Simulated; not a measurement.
# V(110) + 3 layers Cr(110) / 5.0 Å vacuum / V(110) under bias, part 2 of 2

How does V(110) + 3 layers Cr(110) / 5.0 Å vacuum / V(110) conduct as the bias rises, and where does the voltage fall?

unnamed code; plane-wave DFT, PBE, PAW files; density and current solved under bias between two reservoirs (Landauer), atoms on ideal sites; PAW set soft_1.

So far. Step 2 (Under bias): The biased cycles converged, and the potential of a lead differs from one period to the next by at most 55 meV, more than the few hundredths of an eV wanted.

### Step 3. Slope of the curve

This step: plane-wave DFT, PBE, PAW files; density and current solved under bias between two reservoirs (Landauer), differences of the sweep; PAW set soft_1.

The dI/dV by differences by bias:

| bias (V) | dI/dV by differences (G0 a cell) |
| --- | --- |
| -0.750 | 0.00606 |
| -0.250 | 0.0713 |
| 0.250 | 0.0823 |
| 0.750 | 0.0327 |

Rectification, by row:

| \|V\| (V) | I(+V) / \|I(-V)\| |
| --- | --- |
| 0.5 | 1.153 |
| 1 | 1.486 |

### Step 4. The same junction, with changed settings

The run is repeated with changed settings as a check of sensitivity.

This step: plane-wave DFT, PBE, PAW files; density and current solved under bias between two reservoirs (Landauer), atoms on ideal sites; changed: output.current_voltage.kmesh = [9, 9]; PAW set soft_1.

input.yaml

```yaml
crystal:
  lattice:
    - [1.513, -2.1397051199, 0.0]
    - [1.513, 2.1397051199, 0.0]
    - [0.0, 0.0, 71.7738637686]
  atoms:
    - { symbol: V, position: [0.0, 0.0, 0.097528538] }
    - { symbol: V, position: [0.5, 0.5, 0.1273402969] }
    - { symbol: V, position: [0.0, 0.0, 0.1571520557] }
    - { symbol: V, position: [0.5, 0.5, 0.1869638146] }
    - { symbol: V, position: [0.0, 0.0, 0.2167755735] }
    - { symbol: V, position: [0.5, 0.5, 0.2465873324] }
    - { symbol: V, position: [0.0, 0.0, 0.2763990912] }
    - { symbol: V, position: [0.5, 0.5, 0.3062108501] }
    - { symbol: V, position: [0.0, 0.0, 0.336022609] }
    - { symbol: V, position: [0.5, 0.5, 0.3658343678] }
    - { symbol: V, position: [0.0, 0.0, 0.3956461267] }
    - { symbol: V, position: [0.5, 0.5, 0.4254578856] }
    - { symbol: Cr, position: [0.0, 0.0, 0.4532667866] }
    - { symbol: Cr, position: [0.5, 0.5, 0.4790728298] }
    - { symbol: Cr, position: [0.0, 0.0, 0.504878873] }
    - { symbol: V, position: [0.0, 0.0, 0.5745421144] }
    - { symbol: V, position: [0.5, 0.5, 0.6043538733] }
    - { symbol: V, position: [0.0, 0.0, 0.6341656322] }
    - { symbol: V, position: [0.5, 0.5, 0.663977391] }
    - { symbol: V, position: [0.0, 0.0, 0.6937891499] }
    - { symbol: V, position: [0.5, 0.5, 0.7236009088] }
    - { symbol: V, position: [0.0, 0.0, 0.7534126676] }
    - { symbol: V, position: [0.5, 0.5, 0.7832244265] }
    - { symbol: V, position: [0.0, 0.0, 0.8130361854] }
    - { symbol: V, position: [0.5, 0.5, 0.8428479443] }
    - { symbol: V, position: [0.0, 0.0, 0.8726597031] }
    - { symbol: V, position: [0.5, 0.5, 0.902471462] }
kpoints:
  mp_grid: { grid: [8, 8, 1] }
hamiltonian:
  xc: pbe
  pseudopotentials: { kind: paw, paw: { folder: soft_1 } }
scf:
  occupations: { method: fermi_dirac, width: 0.1 }
  max_iter: 80
output:
  current_voltage:
    leads: [[5, 7], [20, 22]]
    bias: [0.5, -0.5, 1.0, -1.0]
    kmesh: [9, 9]
    de: 0.036
    electrode_ends: [14, 15]
  write_potential: true
  write_density: true
  volumetric_format: npy
```

Command:

```console
dft run input.yaml --threads 4 --pin off --max-ram 15360MiB --backend cpu --events-out ev --progress --plain --runs-dir out
```

Numbers of over 12 decimals in the logs are rounded to 6 here.

The program printed:

```text
[...]
Crystal: 27 atoms, lattice volume = 464.718 Å³
Basis set: ecut = 420 eV, 9101 PW (Γ)
Bands: 213, of which v1, the nominal top of the filled ones, is band 177 counted from 1 (176 counted from 0)
Symmetry: 4 space group operations
[...]
k-points: 21 of 64
[...]
SCF iter   1: F=—  HF=-80066.004385 eV  |F-HF|=—  |Δ(HF+E_count)|=         —  Δρ=1.98e-1  dr2=8.63e3  ethr=3.10e-3  ⟨swp⟩=8.9  Hψ=19258  notcnv=0
[...]
SCF iter  16: F=-80027.362163 eV  HF=-80027.362163 eV  |F-HF|=8.03e-8  |Δ(HF+E_count)|=   1.38e-8  Δρ=1.76e-6  dr2=8.84e-8  ethr=2.82e-11  ⟨swp⟩=26.8  Hψ=27163  notcnv=0
SCF 1 converged in 16 iterations: F = -80027.362163 eV  dr2 = 8.84e-8
[...]
bias +0 V, iteration  1: dr2 1.87e-1 eV, mean Fermi level 12.0533 eV
bias +0 V, iteration  2: dr2 1.53e-3 eV, mean Fermi level 12.0545 eV
bias +0 V, iteration  3: dr2 7.95e-4 eV, mean Fermi level 12.0529 eV
bias +0 V, iteration  4: dr2 1.54e-4 eV, mean Fermi level 12.0538 eV
bias +0 V, iteration  5: dr2 3.55e-5 eV, mean Fermi level 12.0540 eV
bias +0 V, iteration  6: dr2 3.25e-6 eV, mean Fermi level 12.0541 eV
bias +0 V, iteration  7: dr2 6.18e-8 eV, mean Fermi level 12.0541 eV
bias +0.5 V, iteration  1: dr2 2.97e3 eV, mean Fermi level 12.0719 eV
bias +0.5 V, iteration  2: dr2 6.14e2 eV, mean Fermi level 12.0479 eV
bias +0.5 V, iteration  3: dr2 2.84e1 eV, mean Fermi level 12.0368 eV
bias +0.5 V, iteration  4: dr2 3.82e-2 eV, mean Fermi level 12.0382 eV
bias +0.5 V, iteration  5: dr2 5.22e-3 eV, mean Fermi level 12.0376 eV
bias +0.5 V, iteration  6: dr2 7.76e-4 eV, mean Fermi level 12.0377 eV
bias +0.5 V, iteration  7: dr2 9.78e-4 eV, mean Fermi level 12.0376 eV
bias +0.5 V, iteration  8: dr2 5.69e-5 eV, mean Fermi level 12.0375 eV
bias +0.5 V, iteration  9: dr2 6.20e-6 eV, mean Fermi level 12.0374 eV
bias +0.5 V, iteration 10: dr2 3.03e-7 eV, mean Fermi level 12.0374 eV
bias +0.5 V, iteration 11: dr2 2.05e-7 eV, mean Fermi level 12.0374 eV
bias +0.5 V, iteration 12: dr2 1.94e-8 eV, mean Fermi level 12.0374 eV
bias -0.5 V, iteration  1: dr2 1.73e-1 eV, mean Fermi level 12.0712 eV
bias -0.5 V, iteration  2: dr2 7.59e-2 eV, mean Fermi level 12.0723 eV
bias -0.5 V, iteration  3: dr2 1.15e-2 eV, mean Fermi level 12.0708 eV
bias -0.5 V, iteration  4: dr2 8.07e-4 eV, mean Fermi level 12.0716 eV
bias -0.5 V, iteration  5: dr2 2.68e-4 eV, mean Fermi level 12.0715 eV
bias -0.5 V, iteration  6: dr2 7.65e-5 eV, mean Fermi level 12.0716 eV
bias -0.5 V, iteration  7: dr2 1.02e-5 eV, mean Fermi level 12.0716 eV
bias -0.5 V, iteration  8: dr2 8.61e-7 eV, mean Fermi level 12.0716 eV
bias -0.5 V, iteration  9: dr2 1.25e-7 eV, mean Fermi level 12.0716 eV
bias -0.5 V, iteration 10: dr2 1.63e-8 eV, mean Fermi level 12.0716 eV
bias +1 V, iteration  1: dr2 2.13e0 eV, mean Fermi level 12.0167 eV
bias +1 V, iteration  2: dr2 1.41e0 eV, mean Fermi level 12.0195 eV
bias +1 V, iteration  3: dr2 1.47e-1 eV, mean Fermi level 12.0179 eV
bias +1 V, iteration  4: dr2 4.92e-2 eV, mean Fermi level 12.0184 eV
bias +1 V, iteration  5: dr2 8.70e-3 eV, mean Fermi level 12.0173 eV
bias +1 V, iteration  6: dr2 1.24e-3 eV, mean Fermi level 12.0176 eV
bias +1 V, iteration  7: dr2 4.60e-5 eV, mean Fermi level 12.0176 eV
bias +1 V, iteration  8: dr2 2.01e-5 eV, mean Fermi level 12.0176 eV
bias +1 V, iteration  9: dr2 5.67e-6 eV, mean Fermi level 12.0176 eV
bias +1 V, iteration 10: dr2 3.60e-7 eV, mean Fermi level 12.0176 eV
bias +1 V, iteration 11: dr2 9.93e-8 eV, mean Fermi level 12.0176 eV
bias -1 V, iteration  1: dr2 6.46e0 eV, mean Fermi level 12.0892 eV
bias -1 V, iteration  2: dr2 2.36e0 eV, mean Fermi level 12.0926 eV
bias -1 V, iteration  3: dr2 6.22e-1 eV, mean Fermi level 12.0906 eV
bias -1 V, iteration  4: dr2 2.64e-1 eV, mean Fermi level 12.0919 eV
bias -1 V, iteration  5: dr2 1.88e-2 eV, mean Fermi level 12.0901 eV
bias -1 V, iteration  6: dr2 2.73e-3 eV, mean Fermi level 12.0902 eV
bias -1 V, iteration  7: dr2 1.30e-3 eV, mean Fermi level 12.0906 eV
bias -1 V, iteration  8: dr2 1.16e-4 eV, mean Fermi level 12.0905 eV
bias -1 V, iteration  9: dr2 9.64e-6 eV, mean Fermi level 12.0905 eV
bias -1 V, iteration 10: dr2 1.60e-6 eV, mean Fermi level 12.0905 eV
bias -1 V, iteration 11: dr2 2.46e-7 eV, mean Fermi level 12.0905 eV
bias -1 V, iteration 12: dr2 4.81e-8 eV, mean Fermi level 12.0905 eV
transmission: 110 of 1025 steps passed
transmission: 205 of 1025 steps passed
[...]
transmission: 1025 of 1025 steps passed
[...]
SCF converged after 16 iterations
Free energy (F): -80027.362163 eV
[...]
Internal energy: -80025.904502 eV  (E = F + TS)
E sigma→0 (E₀):  -80026.633332 eV
Entropy (-TS):   -1.457661 eV (-53.987 meV/atom)
Fermi energy:    12.050432 eV
[...]
--- Band table (eV; the first three rows and the last of 21) ---
  k-point 0: bands = [... 173 lower, 12.3036, 12.3146, 12.3318, 12.3423, 12.3457, 12.3508, 12.4052, 12.4063, ... 32 higher]
  k-point 1: bands = [... 173 lower, 12.0910, 12.0980, 12.1229, 12.1778, 12.1827, 12.1985, 12.2316, 12.2414, ... 32 higher]
  k-point 2: bands = [... 173 lower, 11.6901, 11.6984, 11.7287, 11.7386, 11.7918, 11.8047, 11.8433, 11.8460, ... 32 higher]
  k-point 20: bands = [... 173 lower, 12.9954, 13.0514, 13.0538, 13.0551, 13.3137, 13.3997, 13.4804, 13.4923, ... 32 higher]
--- Current–voltage curve ---
[...]
electrodes : end at 36.24 and 41.24 Å
  density    : 436 bands, filled at a thermal energy of 1.000e-1 eV; current at 300 K
[...]
+0      0.0000e0                   -             0.0000e0        0.0000e0     +0.000            0.00e0           32.8   7
      +0.5     2.8403e-6                   -            2.8055e-6       2.6270e-7     +0.465           4.79e-3           37.9   12
      -0.5    -2.8558e-6                   -           -2.8331e-6       5.4430e-7     -0.467          -2.76e-3           33.7   10
        +1     4.6244e-6                   -            4.6472e-6       7.9208e-8     +0.936           5.03e-3           52.7   11
        -1    -2.7547e-6                   -           -2.7425e-6       2.0942e-7     -0.961          -3.10e-3           55.5   12
  At 0 V the conductance is 9.3715e-6 S, 1.4474e14 S/m².
```

The job ended after 41 min (4 threads of Arm Neoverse V1, shared host; peak memory 6.7 GiB).

Residual by cycle:

cycle, log10 residual and a bar from the least value:
```
        1        3.9 #############################
        2        4.5 ##############################
        4        2.3 ########################
        5        1.5 ######################
        6        0.7 ####################
        8       -0.4 #################
        9       -1.5 ##############
       11       -3.9 ########
       12       -4.1 ########
       13       -5.1 #####
       15       -6.2 ##
       16       -7.1
```

The run finished with changed settings (output.current_voltage.kmesh = [9, 9]); it serves as a test.

The two runs compared:

| quantity | this run | sound run | difference |
| --- | --- | --- | --- |
| conductance at 0 V (S/m²) | 1.447e14 | 1.588e14 | -1.4e13 |
| conductance at 0 V per cell (G₀) | 0.12095 | 0.13266 | -0.0117 |
| current at 0.5 V (A) | 2.840e-6 | 3.187e-6 | -3.5e-7 |
| current at -0.5 V (A) | -2.856e-6 | -2.763e-6 | -9.3e-8 |
| current at 1 V (A) | 4.624e-6 | 4.455e-6 | 1.7e-7 |
| current at -1 V (A) | -2.755e-6 | -2.998e-6 | 2.4e-7 |
| I/V at the lowest positive bias, per cell (G₀) | 0.073317 | 0.082260 | -0.00894 |

The two runs differ clearly in the I/V at the lowest positive bias, per cell: 0.0733 G₀ against 0.0823 G₀.

### Step 5. What came out

| Property | Result |
| --- | --- |
| conductance at 0 V | 1.6e14 S/m² |
| current density at -1 V | -4.63e13 A/m² |
| current density at -0.5 V | -4.27e13 A/m² |
| current density at 0.5 V | 4.92e13 A/m² |
| current density at 1 V | 6.88e13 A/m² |
| voltage drop at 1 V | 0.936 V |

In words: The junction passes 6.9e13 A/m² at 1 V and has a conductance of 1.6e14 S/m² at 0 V. With 0.13 G0 per surface cell the junction lies between tunnelling and contact. 93.6 % of the bias falls between the cuts in the two leads at 1 V, the rest at the reservoirs. From 0.5 to 1 V in size, I/V changes by a factor of 0.70 on the positive branch (sublinear) and 0.54 on the negative one (sublinear). The conductance at 0 V is 1.6 times I/V at 0.5 V: the 0 V transmission averaged over ±0.25 eV is 0.12; the step from there to 0.082 is the change of the transmission under bias. At ±1 V the current is 1.5 times larger when the lower lead has the higher Fermi level, and the half mesh gives the same sense (1.7). The leads' potential fails to repeat by up to 55 meV, more than the few hundredths of an eV wanted. On every other k-point the current differs by up to 11 % (at 0.5 V), so the mesh isn't converged. The runs have no spin polarisation, although Cr can order magnetically, which would change the channels. Cr(110) is stretched by 4.9 % in plane to fit V(110), at its own atomic volume.

[Logs are printed without paths, hosts, clocks, repeated set-up lines and the standing remarks that a program may print on its own settings, such as how far it seeks lower states.]

[Hosts, paths, dates, database ids (printed as entryN), source tags and the programs' standing remarks are cut or masked in the printed files.]
